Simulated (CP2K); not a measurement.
# Near-edge X-ray absorption of formylcyclopropane by TDDFT

Where do the core excitations of formylcyclopropane lie (C K edge), and which settings decide that?

Method: linear-response TDDFT with core-valence separation, all-electron GAPW, in CP2K 2026.2.

## Step 1: Starting point

Bond lengths: O1–C2 1.225 Å, C2–C3 1.485 Å, C3–C4 1.509 Å, C3–C5 1.509 Å, C4–C5 1.502 Å, C2–H6 1.102 Å, C3–H7 1.086 Å, C4–H8 1.084 Å, C4–H9 1.085 Å, C5–H10 1.083 Å, C5–H11 1.085 Å. Angles: O1–C2–C3 122.2°, O1–C2–H6 121.7°, C3–C2–H6 116.1°, C2–C3–C4 120.4°, C2–C3–C5 120.4°, C2–C3–H7 113.5°, C4–C3–C5 59.7°, C4–C3–H7 116.3°, C5–C3–H7 116.3°, C3–C4–C5 60.1°, C3–C4–H8 118.1°, C3–C4–H9 118.5°, C5–C4–H8 118.0°, C5–C4–H9 117.6°.

## Step 2: Geometry

The start structure is a rough guess, built from the bonding pattern.

Input file run.inp:

```
&GLOBAL
  PROJECT mol
  RUN_TYPE GEO_OPT
  PRINT_LEVEL LOW
  PREFERRED_DIAG_LIBRARY SCALAPACK
&END GLOBAL
&MOTION
  &GEO_OPT
    OPTIMIZER BFGS
    MAX_ITER 60
    MAX_FORCE 6.0E-4
    MAX_DR 6.0E-3
    RMS_DR 3.0E-3
  &END GEO_OPT
&END MOTION
&FORCE_EVAL
  &DFT
    BASIS_SET_FILE_NAME BASIS_MOLOPT_UZH
    POTENTIAL_FILE_NAME POTENTIAL_UZH
    CHARGE 0
    &MGRID
      CUTOFF 320
      REL_CUTOFF 40
    &END MGRID
    &SCF
      EPS_SCF 1.0E-6
      MAX_SCF 60
    &END SCF
    &XC
      &XC_FUNCTIONAL PBE
      &END XC_FUNCTIONAL
    &END XC
  &END DFT
  &SUBSYS
    &CELL
      ABC 11 11 11
      PERIODIC XYZ
    &END CELL
    &TOPOLOGY
      &CENTER_COORDINATES
      &END CENTER_COORDINATES
    &END TOPOLOGY
    &COORD
      O     2.034000   -0.726400   -0.407000
      C     1.577000    0.251600    0.172000
      C     0.116100    0.489100    0.294200
      C    -0.835500   -0.670000    0.463100
      C    -0.818000    0.101400   -0.825900
      H     2.231100    1.009100    0.634200
      H    -0.131100    1.397600    0.834600
      H    -1.685200   -0.540400    1.122800
      H    -0.431000   -1.676900    0.452100
      H    -1.655800    0.754100   -1.040400
      H    -0.401800   -0.389200   -1.699800
    &END COORD
    &KIND O
      BASIS_SET TZV2P-MOLOPT-PBE-GTH-q6
      POTENTIAL GTH-PBE-q6
    &END KIND
    &KIND C
      BASIS_SET TZV2P-MOLOPT-PBE-GTH-q4
      POTENTIAL GTH-PBE-q4
    &END KIND
    &KIND H
      BASIS_SET TZV2P-MOLOPT-PBE-GTH-q1
      POTENTIAL GTH-PBE-q1
    &END KIND
  &END SUBSYS
&END FORCE_EVAL
```

Run with:

```console
> OMP_NUM_THREADS=2 cp2k.psmp -i run.inp -o run.out
```

Numbers of over 12 decimals in the logs are rounded to 6 here.

What it wrote:

```text
 [... set-up and first SCF ...]
    15 DIIS/Diag.  0.27E-06    0.8     0.00000035       -42.3008231864 -8.72E-12
  *** SCF run converged in    15 steps ***
  Electronic density on regular grids:        -28.0000000399       -0.0000000399
  Core density on regular grids:               27.9999999981       -0.0000000019
  Total charge density on r-space grids:       -0.0000000417
  Total charge density g-space grids:          -0.0000000417
  Overlap energy of the core charge distribution:               2.46974e-06
[...]
Total charge density on r-space grids:        0.0000000910
  Total charge density g-space grids:           0.0000000910
  Overlap energy of the core charge distribution:               2.16982e-06
  Self energy of the core charge distribution:               -103.306353
  Core Hamiltonian energy:                                     31.480852
  Hartree energy:                                              42.114120
  Exchange-correlation energy:                                -12.591720
  Total energy:                                               -42.303099
 ENERGY| Total FORCE_EVAL ( QS ) energy [hartree]            -42.303099
```

It took 3.4 min on 2 threads of Arm Neoverse V1, shared host; peak memory 0.75 GiB; 5.7 min of CPU time.

The optimisation converged. Bond lengths (Å): O1–C2 1.228, C2–C3 1.480, C3–C4 1.532, C3–C5 1.534, C4–C5 1.488, C–H 1.088 to 1.118.

## Step 3: C K edge, PBEh(45%), aug-cc-pVDZ

One atom of each bonding pattern is excited: C2 (bonded to C, O and H), C3 (bonded to 3 C and H) and C4 (bonded to 2 C and 2 H), counted 2 times.

Input file run.inp:

```
&GLOBAL
  PROJECT mol
  RUN_TYPE ENERGY
  PRINT_LEVEL LOW
  PREFERRED_DIAG_LIBRARY SCALAPACK
&END GLOBAL
&FORCE_EVAL
  &DFT
    BASIS_SET_FILE_NAME EMSL_BASIS_SETS
    POTENTIAL_FILE_NAME POTENTIAL
    AUTO_BASIS RI_XAS MEDIUM
    CHARGE 0
    &MGRID
      CUTOFF 300
      REL_CUTOFF 50
      NGRIDS 5
    &END MGRID
    &QS
      METHOD GAPW
    &END QS
    &POISSON
      PERIODIC NONE
      PSOLVER WAVELET
    &END POISSON
    &SCF
      SCF_GUESS ATOMIC
      EPS_SCF 1.0E-07
      MAX_SCF 60
    &END SCF
    &XC
      &XC_FUNCTIONAL
        &HYB_GGA_XC_PBEH
          _BETA 0.45
        &END HYB_GGA_XC_PBEH
      &END XC_FUNCTIONAL
      &HF
        FRACTION 0.45
        &MEMORY
          MAX_MEMORY 4800
        &END MEMORY
      &END HF
    &END XC
    &XAS_TDP
      &DONOR_STATES
        DEFINE_EXCITED BY_INDEX
        ATOM_LIST 2 3 4
        STATE_TYPES 1s 1s 1s
        N_SEARCH 5
        LOCALIZE
      &END DONOR_STATES
      TAMM_DANCOFF T
      N_EXCITED 30
      GRID C 150 200
      &KERNEL
        RI_REGION 3
        &XC_FUNCTIONAL
          &HYB_GGA_XC_PBEH
            _BETA 0.45
          &END HYB_GGA_XC_PBEH
        &END XC_FUNCTIONAL
        &EXACT_EXCHANGE
          FRACTION 0.45
        &END EXACT_EXCHANGE
      &END KERNEL
    &END XAS_TDP
    &LOCALIZE
    &END LOCALIZE
  &END DFT
  &SUBSYS
    &CELL
      ABC 12 12 12
      PERIODIC NONE
    &END CELL
    &TOPOLOGY
      &CENTER_COORDINATES
      &END CENTER_COORDINATES
    &END TOPOLOGY
    &COORD
      O     2.009371   -0.769677   -0.382265
      C     1.546186    0.225403    0.168263
      C     0.101757    0.514961    0.309217
      C    -0.853303   -0.674739    0.445296
      C    -0.831007    0.088487   -0.831461
      H     2.231139    0.989937    0.610023
      H    -0.149908    1.429196    0.845171
      H    -1.694473   -0.546466    1.124015
      H    -0.369170   -1.649843    0.455945
      H    -1.654925    0.762779   -1.058490
      H    -0.335668   -0.370040   -1.685714
    &END COORD
    &KIND O
      BASIS_SET aug-cc-pVDZ
      POTENTIAL ALL
    &END KIND
    &KIND C
      BASIS_SET aug-cc-pVDZ
      POTENTIAL ALL
    &END KIND
    &KIND H
      BASIS_SET aug-cc-pVDZ
      POTENTIAL ALL
    &END KIND
  &END SUBSYS
&END FORCE_EVAL
```

What it wrote:

```text
[banner, memory and clock lines left out]
 [... set-up lines ...]
 [... banner ...]
 TOTAL NUMBERS AND MAXIMUM NUMBERS
  Total number of            - Atomic kinds:                                   3
                             - Atoms:                                         11
                             - Shell sets:                                    70
                             - Shells:                                        75
                             - Primitive Cartesian functions:                127
                             - Cartesian basis functions:                    179
                             - Spherical basis functions:                    169
  Maximum angular momentum of the orbital basis functions:                     2
 SCF PARAMETERS         Density guess:                                    ATOMIC
                        max_scf:                                              60
                        max_scf_history:                                       0
                        max_diis:                                              4
                        eps_scf:                                        1.00E-07
                        eps_scf_history:                                0.00E+00
                        eps_diis:                                       1.00E-01
                        eps_eigval:                                     1.00E-05
                        level_shift [a.u.]:                             0.000000
                        Mixing method:                           DIRECT_P_MIXING
                        No outer SCF
 Extrapolation method: initial_guess
 Number of electrons:                                                         38
 Number of occupied orbitals:                                                 19
 Number of molecular orbitals:                                                19
 Number of orbital functions:                                                169
 Number of independent orbital functions:                                    169
 SCF WAVEFUNCTION OPTIMIZATION
  Step     Update method      Time    Convergence         Total energy    Change
     1 P_Mix/Diag. 0.40E+00   11.6     0.48871491      -232.3725154831 -2.32E+02
     2 P_Mix/Diag. 0.40E+00    2.5     0.28229897      -231.6261498086  7.46E-01
     3 P_Mix/Diag. 0.40E+00    2.5     0.16966997      -231.3016704396  3.24E-01
     4 P_Mix/Diag. 0.40E+00    2.4     0.10148838      -231.1534975616  1.48E-01
     5 P_Mix/Diag. 0.40E+00    2.4     0.06104740      -231.0818144108  7.17E-02
     6 DIIS/Diag.  0.43E-02    2.4     0.05305619      -231.0451801506  3.66E-02
     7 DIIS/Diag.  0.14E-02    2.4     0.00064028      -230.9996964784  4.55E-02
     8 DIIS/Diag.  0.13E-02    2.5     0.00231300      -230.9996992090 -2.73E-06
     9 DIIS/Diag.  0.11E-02    2.5     0.00090172      -230.9997024553 -3.25E-06
    10 DIIS/Diag.  0.48E-03    2.5     0.00038227      -230.9997032052 -7.50E-07
    11 DIIS/Diag.  0.55E-04    2.5     0.00004545      -230.9997033472 -1.42E-07
    12 DIIS/Diag.  0.21E-04    2.5     0.00001486      -230.9997033530 -5.84E-09
    13 DIIS/Diag.  0.11E-04    2.5     0.00000493      -230.9997033533 -2.90E-10
    14 DIIS/Diag.  0.70E-05    2.5     0.00000339      -230.9997033534 -4.62E-11
    15 DIIS/Diag.  0.42E-06    2.5     0.00000033      -230.9997033534 -1.72E-11
    16 DIIS/Diag.  0.27E-06    2.5     0.00000016      -230.9997033534 -3.69E-13
    17 DIIS/Diag.  0.65E-07    2.5     0.00000004      -230.9997033534  1.42E-13
  *** SCF run converged in    17 steps ***
  Electronic density on regular grids:        -28.6740493388        9.3259506612
  Core density on regular grids:               38.0000000000       -0.0000000000
  Hard and soft densities (Lebedev):         -201.2031101333     -191.8771590599
  Total Rho_soft + Rho1_hard - Rho1_soft      -38.0000004121
  Total charge density (r-space):              -0.0000004121
  Total Rho_soft + Rho0_soft (g-space):        -0.0000004775
  Overlap energy of the core charge distribution:               6.61074e-06
  Self energy of the core charge distribution:               -197.823950
  Core Hamiltonian energy:                                    -32.965352
  Hartree energy:                                              72.154777
  Exchange-correlation energy:                                 -7.690750
  Hartree-Fock Exchange energy:                               -13.971339
  GAPW| Exc from hard and soft atomic rho1:                   -10.582933
  GAPW| local Eh = 1 center integrals:                        -40.120162
  Total energy:                                              -230.999703
  !===========================================================================!
  !                              XAS TDP                                      !
  !    Starting TDDFPT driven X-rays absorption spectroscopy calculations     !
  !===========================================================================!
  # Create and initialize the XAS_TDP environment
 LOCALIZE| The spread relative to a set of orbitals is computed
 LOCALIZE| Orbitals to be localized: Those with index between          1 and        5
 LOCALIZE| Spread defined by the Berry phase operator
 LOCALIZE| Optimal unitary transformation generated by Jacobi algorithm
  XAS_TDP| Reference calculation: Restricted Closed-Shell Kohn-Sham
  XAS_TDP| Tamm-Dancoff Approximation (TDA): On
  XAS_TDP| Transition Dipole Representation: VELOCITY
  XAS_TDP| EPS_PGF_XAS: 1.0E-05 (= EPS_PGF_ORB)
  XAS_TDP| EPS_FILTER: 1.0E-10
  XAS_TDP| Radial Grid(s) Info: Kind,  na,  nr
                                   C, 150, 200
  XAS_TDP| RI Region's Radius:  3.00 Ang
  XAS_TDP| XC Kernel Functional(s) used for the kernel:
 [... set-up lines ...]
  XAS_TDP| Exact Exchange Kernel: Yes
  EXACT_EXCHANGE| Scale: 0.450
  EXACT_EXCHANGE| Potential : Coulomb
  EXACT_EXCHANGE| EPS_SCREENING: 1.0E-08
  XAS_TDP| Overlap matrix occupation:  1.00
  # Localizing core orbitals for better identification
    Spread Functional     sum_in -w_i ln(|z_in|^2)    sum_in w_i(1-|z_in|^2)
                          sum_in w_i(1-|z_in|^2)/n
    Initial Spread (Berry) :                 1.3341143620        1.3230043963
                                             0.2646008793
    Localization by iterative Jacobi rotation
    Localization  for spin   1 converged in      2 iterations
    Spread Functional     sum_in -w_i ln(|z_in|^2)    sum_in w_i(1-|z_in|^2)
                          sum_in w_i(1-|z_in|^2)/n
    Total Spread (Berry) :                   0.4471453548        0.4466134627
                                             0.0893226925
  # Diagonalize localized MOs wrt the KS matrix in the subspace of each excited
    atom for better donor state identification.
  # Assign the relevant subset of the    5  lowest energy MOs to excited atoms
                    Associated    Associated        Distance to   MO spread (Ang^2)
  Spin  MO index    atom index     atom kind    MO center (Ang)   -w_i ln(|z_ij|^2)
     1         2             2             C          9.380E-05           2.755E-02
     1         3             3             C          7.929E-05           2.756E-02
     1         5             4             C          9.411E-05           2.756E-02
  # Integrating the xc kernel on the atomic grids ...
      Excited atom, natoms in RI_REGION:
                 2                    9
                 3                   11
                 4                   10
  # Computing the RI 3-center Coulomb integrals ...
  # Computing the RI 3-center Exchange integrals for batch    1(/   2) of 2 atoms of kind: C
  # Start of calculations for donor state of type 1s for atom   3 of kind C
    The following localized MO(s) have been associated with the donor state(s)
    based on the overlap with the components of a minimal STO basis:
                                             Spin   MO index     overlap(sum)
                                                1          3          0.98955
    The next best overlap for spin 1 is 0.00000 for MO with index    1
    Mulliken population analysis retricted to the associated MO(s) yields:
                                                  Spin  MO index     charge
                                                     1         3      0.989
    Calculations done:
    First singlet XAS excitation energy (eV):                282.812341
  # Start of calculations for donor state of type 1s for atom   4 of kind C
    The following localized MO(s) have been associated with the donor state(s)
    based on the overlap with the components of a minimal STO basis:
                                             Spin   MO index     overlap(sum)
                                                1          5          0.99158
    The next best overlap for spin 1 is 0.00000 for MO with index    1
    Mulliken population analysis retricted to the associated MO(s) yields:
                                                  Spin  MO index     charge
                                                     1         5      0.991
    Calculations done:
    First singlet XAS excitation energy (eV):                283.082612
  # Computing the RI 3-center Exchange integrals for batch    2(/   2) of 1 atoms of kind: C
  # Start of calculations for donor state of type 1s for atom   2 of kind C
    The following localized MO(s) have been associated with the donor state(s)
    based on the overlap with the components of a minimal STO basis:
                                             Spin   MO index     overlap(sum)
                                                1          2          0.99351
    The next best overlap for spin 1 is 0.00000 for MO with index    1
    Mulliken population analysis retricted to the associated MO(s) yields:
                                                  Spin  MO index     charge
                                                     1         2      0.993
    Calculations done:
    First singlet XAS excitation energy (eV):                281.640052
  !===========================================================================!
  !     End of TDDFPT driven X-rays absorption spectroscopy calculations      !
  !===========================================================================!
 ENERGY| Total FORCE_EVAL ( QS ) energy [hartree]           -230.999703
```

Elapsed: 67 s, on 2 threads; peak memory 1.6 GiB; 2 min of CPU time.

169 basis functions. The leading line of an atom is its first one with 35 % of the strongest within 2.5 eV of its lowest line over the strength cut. The first lines with a strength over 0.0015, states within 0.01 eV together:

```csv
atom,energy (eV),states,"strength, one atom"
"C2 (bonded to C, O and H)",281.64,1,0.0679
,286.43,1,0.0149
,287.50,1,0.0015
,287.64,1,0.0028
,288.68,1,0.0016
,288.93,1,0.0023
,289.22,1,0.0064
C3 (bonded to 3 C and H),284.30,1,0.0141
,285.40,1,0.0039
,285.58,1,0.0078
,285.94,1,0.0373
,286.59,1,0.0094
,286.77,1,0.0016
,287.06,1,0.0065
"C4 (bonded to 2 C and 2 H), 2 alike",283.08,1,0.0232
,284.37,1,0.0096
,284.96,1,0.0083
,285.27,1,0.0032
,285.56,1,0.0071
,286.05,1,0.0023
,286.34,1,0.0167
```

On this uncorrected scale the thresholds (GW2X ionisation energy less its shift, from the run below) lie at C2 288.5, C3 286.6 and C4 286.5 eV; lines above them are discretised continuum.

Broadened with Gaussians of full width 0.5 eV, alike atoms added (oscillator strength per eV; rows of zeros left out):

```csv
E (eV),sum,C2,C3,C4
281.00,0.001,0.001,0.000,0.000
281.25,0.024,0.024,0.000,0.000
281.50,0.102,0.102,0.000,0.000
281.75,0.111,0.111,0.000,0.000
282.00,0.031,0.031,0.000,0.000
282.25,0.002,0.002,0.000,0.000
282.50,0.002,0.000,0.000,0.002
282.75,0.026,0.000,0.000,0.026
283.00,0.081,0.000,0.000,0.081
283.25,0.064,0.000,0.000,0.064
283.50,0.013,0.000,0.000,0.013
283.75,0.002,0.000,0.001,0.001
284.00,0.018,0.000,0.010,0.008
284.25,0.056,0.000,0.026,0.031
284.50,0.050,0.000,0.017,0.033
284.75,0.030,0.000,0.003,0.027
285.00,0.039,0.000,0.002,0.037
285.25,0.044,0.000,0.011,0.034
285.50,0.063,0.000,0.029,0.034
285.75,0.085,0.000,0.061,0.023
286.00,0.106,0.004,0.072,0.030
286.25,0.119,0.019,0.031,0.068
286.50,0.113,0.027,0.021,0.065
286.75,0.065,0.009,0.022,0.034
287.00,0.062,0.001,0.019,0.042
287.25,0.070,0.003,0.011,0.057
287.50,0.053,0.008,0.004,0.041
287.75,0.056,0.008,0.013,0.035
288.00,0.067,0.004,0.031,0.032
288.25,0.066,0.003,0.023,0.040
288.50,0.059,0.004,0.013,0.043
288.75,0.067,0.008,0.015,0.044
289.00,0.087,0.014,0.027,0.046
289.25,0.096,0.015,0.031,0.050
289.50,0.087,0.013,0.023,0.051
289.75,0.059,0.024,0.015,0.020
290.00,0.051,0.026,0.013,0.012
290.25,0.041,0.015,0.007,0.019
290.50,0.050,0.019,0.008,0.024
290.75,0.054,0.018,0.017,0.020
291.00,0.034,0.008,0.019,0.008
291.25,0.033,0.016,0.011,0.006
```

[end of part 1 of 3]

[Banner, clock and machine lines of the logs are left out without a mark of their own.]

[Logs are printed without paths, hosts, clocks, repeated set-up lines and the standing remarks that a program may print on its own settings, such as how far it seeks lower states.]

[Hosts, paths, dates, database ids (printed as entryN), source tags and the programs' standing remarks are cut or masked in the printed files.]
